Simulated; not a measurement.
# Li on W(100): change of the work function, part 2 of 2

Wanted: Δφ(θ) for Li/W(100), starting from the hollow site.

Plane-wave DFT, PBE, built-in PAW.

So far, work function, upper face (eV): step 2 (the clean slab) 4.14; step 3 (21 atoms, coverage 0.25 ML, cell 2x2) 3.61; step 4 (22 atoms, coverage 0.5 ML, cell 2x2) 2.98; step 5 (6 atoms, coverage 1 ML, cell 1x1) 3.11.

## (7) The slab at 0.25 ML, atoms frozen

This step: plane-wave DFT, PBE, built-in PAW.

System of this step: LiW20 (Li/W(100)). The cell holds 21 atoms: 20 W and 1 Li. Its edges and angles: a = 6.320 Å, b = 6.320 Å, c = 26.295 Å, α = 90.0°, β = 90.0°, γ = 90.0°. Vacuum lies along c.

To see where the charge goes, the covered slab, the bare substrate and the adsorbate layer are each run at the same frozen positions and on the same grid.

The input, input.yaml:

```yaml
crystal:
  lattice:
    - [6.32, 0.0, 0.0]
    - [0.0, 6.32, 0.0]
    - [0.0, 0.0, 26.2945174576]
  atoms:
    - { symbol: W, position: [0.0, 0.0, 0.3422766748] }
    - { symbol: W, position: [0.25, 0.25, 0.4023652465] }
    - { symbol: W, position: [0.0029220257, 0.0029220257, 0.4627534608] }
    - { symbol: W, position: [0.25, 0.25, 0.528881346] }
    - { symbol: W, position: [-0.0219174888, -0.0219174888, 0.5804594592] }
    - { symbol: W, position: [0.0, 0.5, 0.3422766748] }
    - { symbol: W, position: [0.25, 0.75, 0.4023652465] }
    - { symbol: W, position: [0.0029220257, 0.4970779743, 0.4627534608] }
    - { symbol: W, position: [0.25, 0.75, 0.5243814027] }
    - { symbol: W, position: [-0.0219174888, 0.5219174888, 0.5804594592] }
    - { symbol: W, position: [0.5, 0.0, 0.3422766748] }
    - { symbol: W, position: [0.75, 0.25, 0.4023652465] }
    - { symbol: W, position: [0.4970779743, 0.0029220257, 0.4627534608] }
    - { symbol: W, position: [0.75, 0.25, 0.5243814027] }
    - { symbol: W, position: [0.5219174888, -0.0219174888, 0.5804594592] }
    - { symbol: W, position: [0.5, 0.5, 0.3422766748] }
    - { symbol: W, position: [0.75, 0.75, 0.4023652465] }
    - { symbol: W, position: [0.4970779743, 0.4970779743, 0.4627534608] }
    - { symbol: W, position: [0.75, 0.75, 0.5203102177] }
    - { symbol: W, position: [0.5219174888, 0.5219174888, 0.5804594592] }
    - { symbol: Li, position: [0.25, 0.25, 0.6442546168] }
kpoints:
  mp_grid: { grid: [5, 5, 1] }
hamiltonian:
  xc: pbe
scf:
  occupations: { method: fermi_dirac, width: 0.1 }
  convergence: { dr2_threshold: 1.0e-08 }
efield:
  axis: 3
  dipole_correction: true
  ramp_position: 0.97
  ramp_width: 0.06
output:
  write_potential: true
  write_density: true
  volumetric_format: npy
```

Launch:

```console
$ dft run input.yaml --threads 4 --pin off --max-ram 12288MiB --backend cpu --events-out ev --progress --plain --runs-dir out
```

It took 54 s on 4 threads of Arm Neoverse V2, shared host; peak memory 3.6 GiB; 3.6 min of CPU time.

This step gave:

```
energy at zero smearing        : -207881.3533 eV
work function, upper face      : 3.606 eV
work function, lower face      : 4.239 eV
dipole along the normal        : 0.1398 e·Å
step between the vacuum levels : -0.6334 eV
```

The work function of the upper face is 3.61 eV.

## (8) The substrate of the 0.25 ML cell alone

System of this step: Li/W(100), substrate alone, atoms held. The cell holds 20 atoms: 20 W. Cell: a = 6.320 Å, b = 6.320 Å, c = 26.295 Å, α = 90.0°, β = 90.0°, γ = 90.0°. Vacuum lies along c.

The second part, atoms unmoved.

input.yaml: that of step 7 with these lines changed.

```diff
@@ -26,3 +26,2 @@
     - { symbol: W, position: [0.5219174888, 0.5219174888, 0.5804594592] }
-    - { symbol: Li, position: [0.25, 0.25, 0.6442546168] }
 kpoints:
```

It took 53 s on 4 threads; peak memory 3.5 GiB; 3.5 min of CPU time.

Numbers from this step:

```yaml
energy_at_zero_smearing: -207675.7530 eV
work_function_upper_face: 4.233 eV
dipole_along_the_normal: 4.51e-4 e·Å
```

The work function of the upper face is 4.23 eV.

## (9) The adsorbate layer of the 0.25 ML cell alone

System of this step: Li/W(100), adsorbate layer alone, atoms held. The cell holds 1 atom: 1 Li. Cell: a = 6.320 Å, b = 6.320 Å, c = 26.295 Å, α = 90.0°, β = 90.0°, γ = 90.0°. Vacuum lies along c.

The third part; a free layer of atoms may carry a moment, so spin is on.

input.yaml, the sections that differ from step 8:

```yaml
crystal:
  lattice:
    - [6.32, 0.0, 0.0]
    - [0.0, 6.32, 0.0]
    - [0.0, 0.0, 26.2945174576]
  atoms:
    - { symbol: Li, position: [0.25, 0.25, 0.6442546168], spin: 1.0 }
magnetization:
  spin_polarized: true
# kpoints, hamiltonian, scf, efield, output: as in step 8
```

Wall time 11 s (4 threads); peak memory 0.89 GiB; 36 s of CPU time.

This step gave:

```
energy at zero smearing : -203.0913 eV
total moment            : 1.0000 μB
site moments            : 0.8538 μB
dipole along the normal : 1.42e-6 e·Å
```

Site moment by atom:

```csv
atom,site moment (μB)
Li1,0.854
```

The free layer carries a moment of 1.0 μB a cell.

## (10) Where the charge went at 0.25 ML

This step: plane-wave DFT, PBE, built-in PAW; density difference on adsorption.

The densities of the parts are taken from that of the whole and averaged over planes; the first moment of what is left gives the step in the potential.

This step gave:

| Property | Result |
| --- | --- |
| largest charge moved | 0.004239 e/Å² |
| potential step from the moved charge | -0.6311 eV |

Planar mean, whole system less its parts. Table of electron density difference by z:

z (Å), electron density difference (e/Å³) and a bar from the least value:
```
        6    0.00000 #############
        7    0.00001 #############
        8   -0.00001 #############
        9    0.00001 #############
       10    0.00008 #############
       11   -0.00017 ############
       12    0.00011 #############
       13   -0.00001 #############
       14   -0.00080 #########
       15   -0.00200 ####
       16    0.00382 ##############################
       17    0.00368 #############################
       18   -0.00281 
       19   -0.00135 #######
       20   -0.00030 ###########
       21   -0.00006 ############
       22   -0.00001 #############
       23    0.00000 #############
       24    0.00000 #############
```

Planar mean, whole system less its parts. Table of electrons moved below z by z:

```csv
z (Å),electrons moved below z (e/Å²)
6,-2.9e-7
7,5.6e-6
8,2.2e-5
9,-2.1e-5
10,-7.6e-6
11,-4.7e-5
12,-7.7e-5
13,-5.5e-5
14,-1.5e-4
15,-0.00171
16,-0.00213
17,0.00365
18,0.00295
19,8.0e-4
20,1.6e-4
21,2.7e-5
22,4.3e-6
23,7.6e-7
24,2.5e-7
```

## (11) Varying the input

This step: plane-wave DFT, PBE, built-in PAW.

System of this step: LiW5 (Li/W(100)). The cell holds 6 atoms: 5 W and 1 Li. Cell: a = 3.160 Å, b = 3.160 Å, c = 26.295 Å, α = 90.0°, β = 90.0°, γ = 90.0°. Vacuum lies along c.

An input spoilt on purpose, to show how the run answers: it repeats the earlier run at 1 ML with efield.ramp_width from 0.06 to 0.9, and scf.max_iter set to 75.

The input, input.yaml:

```yaml
crystal:
  lattice:
    - [3.16, 0.0, 0.0]
    - [0.0, 3.16, 0.0]
    - [0.0, 0.0, 26.2945174576]
  atoms:
    - { symbol: W, position: [0.0, 0.0, 0.3422766748] }
    - { symbol: W, position: [0.5, 0.5, 0.4023652465] }
    - { symbol: W, position: [0.0, 0.0, 0.462337423] }
    - { symbol: W, position: [0.5, 0.5, 0.5248322026] }
    - { symbol: W, position: [0.0, 0.0, 0.5790518388] }
    - { symbol: Li, position: [0.5, 0.5, 0.6577233252] }
kpoints:
  mp_grid: { grid: [10, 10, 1] }
hamiltonian:
  xc: pbe
scf:
  occupations: { method: fermi_dirac, width: 0.1 }
  convergence: { dr2_threshold: 1.0e-08 }
  max_iter: 75
efield:
  axis: 3
  dipole_correction: true
  ramp_position: 0.97
  ramp_width: 0.9
relax:
  f_tol: 0.02
  max_steps: 60
  constraints: [{ sites: [0, 1] }]
output:
  bader: true
  write_potential: true
  write_density: true
  volumetric_format: npy
```

Run time: 0.17 s. Hardware: 4 threads; peak memory 0.33 GiB.

The input was rejected at the start.

The program's message: “Error: efield: ion 0 (W) at fractional coordinate 0.3423 along the field axis lies inside the sawtooth ramp with 2 of the planes that the density is read on at each end, [0.9589, 0.8811] — the ramp mu …”

The fault put into the input: a ramp so wide that it reaches the atoms.

## (12) The same run with other settings

System of this step: W(100). The cell holds 5 atoms: 5 W. Cell: a = 3.160 Å, b = 3.160 Å, c = 24.320 Å, α = 90.0°, β = 90.0°, γ = 90.0°. Vacuum lies along c.

Another changed input: it repeats the earlier run at 0 ML with scf.convergence.dr2_threshold from 1e-08 to 1e-09 and scf.lower_state_search to off.

The input, input.yaml:

```yaml
crystal:
  lattice:
    - [3.16, 0.0, 0.0]
    - [0.0, 3.16, 0.0]
    - [0.0, 0.0, 24.32]
  atoms:
    - { symbol: W, position: [0.0, 0.0, 0.3700657895] }
    - { symbol: W, position: [0.5, 0.5, 0.4350328947] }
    - { symbol: W, position: [0.0, 0.0, 0.5] }
    - { symbol: W, position: [0.5, 0.5, 0.5649671053] }
    - { symbol: W, position: [0.0, 0.0, 0.6299342105] }
kpoints:
  mp_grid: { grid: [10, 10, 1] }
hamiltonian:
  xc: pbe
scf:
  occupations: { method: fermi_dirac, width: 0.1 }
  convergence: { dr2_threshold: 1.0e-09 }
  lower_state_search: "off"
efield:
  axis: 3
  dipole_correction: true
  ramp_position: 0.97
  ramp_width: 0.06
relax:
  f_tol: 0.02
  max_steps: 60
  constraints: [{ sites: [0, 1] }]
output:
  write_potential: true
  write_density: true
  volumetric_format: npy
```

It took 19 s on 4 threads; peak memory 0.62 GiB.

The steps of the relaxation:

```csv
step,energy less that of the first step (eV),largest force component (eV/Å)
1,0.0000,1.6388
2,0.2073,2.8810
3,-0.1200,0.1109
4,-0.1207,0.0114
```

Relaxation step 2 was tried and not accepted.

The run keeps the 8 symmetry operations that it works with, so distortions that break them were not tested.

The atoms that moved most (Å):

```csv
atom,dx,dy,dz,length
W5,0.000,0.000,-0.094,0.094
W4,0.000,0.000,0.060,0.060
```

The relaxed structure:

```xyz
5
Lattice="3.1600 0.0000 0.0000 0.0000 3.1600 0.0000 0.0000 0.0000 24.3200" Properties=species:S:1:pos:R:3
W     0.0000    0.0000    9.0000
W     1.5800    1.5800   10.5800
W     0.0000    0.0000   12.1569
W     1.5800    1.5800   13.8002
W     0.0000    0.0000   15.2259
```

Numbers from this step:

```
energy at zero smearing        : -51918.9410 eV
work function, upper face      : 4.140 eV
work function, lower face      : 4.250 eV
dipole along the normal        : 0.006055 e·Å
step between the vacuum levels : -0.1097 eV
```

```csv
quantity,this run,earlier run,difference
"work function, upper face (eV)",4.140,4.140,-2.1e-4
"work function, lower face (eV)",4.250,4.249,2.5e-4
dipole along the normal (e·Å),0.006055,0.006030,2.5e-5
```

Nothing in the table moves by 0.01 in its unit (for the dipole 0.5 % and 5e-5 e·Å). The run took 40 SCF cycles against 36.

First to last step the energy falls by 0.121 eV; the largest move, 0.09 Å, is that of W5. Judged within 0.08 Å, the space group went from P4/mmm to P4mm.

## (13) Results

```yaml
work_function_of_the_clean_face: 4.14 eV
work_function_at_0p25_ml: 3.61 eV
work_function_at_0p5_ml: 2.98 eV
work_function_at_1_ml: 3.11 eV
dipole_per_adsorbate_at_0p25_ml_positive_end_outwards: 0.56 D
step_of_the_potential_from_the_moved_charge_at_0p25_ml_upper_less_lower_side_atoms_held: -0.631 eV
```

In words: Li lowers the work function of W(100) at the lowest coverage, by 0.53 eV: the adsorbate layer has its positive end outwards. The dipole per adsorbate falls from 0.56 to 0.27 D as the layer fills. Neighbouring dipoles depolarise each other, and heights and bonding change with coverage too. The work function passes a minimum near 0.5 ML among the coverages run and rises again. The slab has 5 layers, at the tabulated experimental lattice constant, one starting site was run, and quantum-size effects of a slab this thin can reach one or two tenths of an eV.

[Logs are printed without paths, hosts, clocks, repeated set-up lines and the standing remarks that a program may print on its own settings, such as how far it seeks lower states.]

[Hosts, paths, dates, database ids (printed as entryN), source tags and the programs' standing remarks are cut or masked in the printed files.]

[Maps of the electrostatic potential energy from the program leave out the sawtooth potential of an applied field or a dipole correction, so their vacuum need not be flat; planar profiles and work functions include it.]
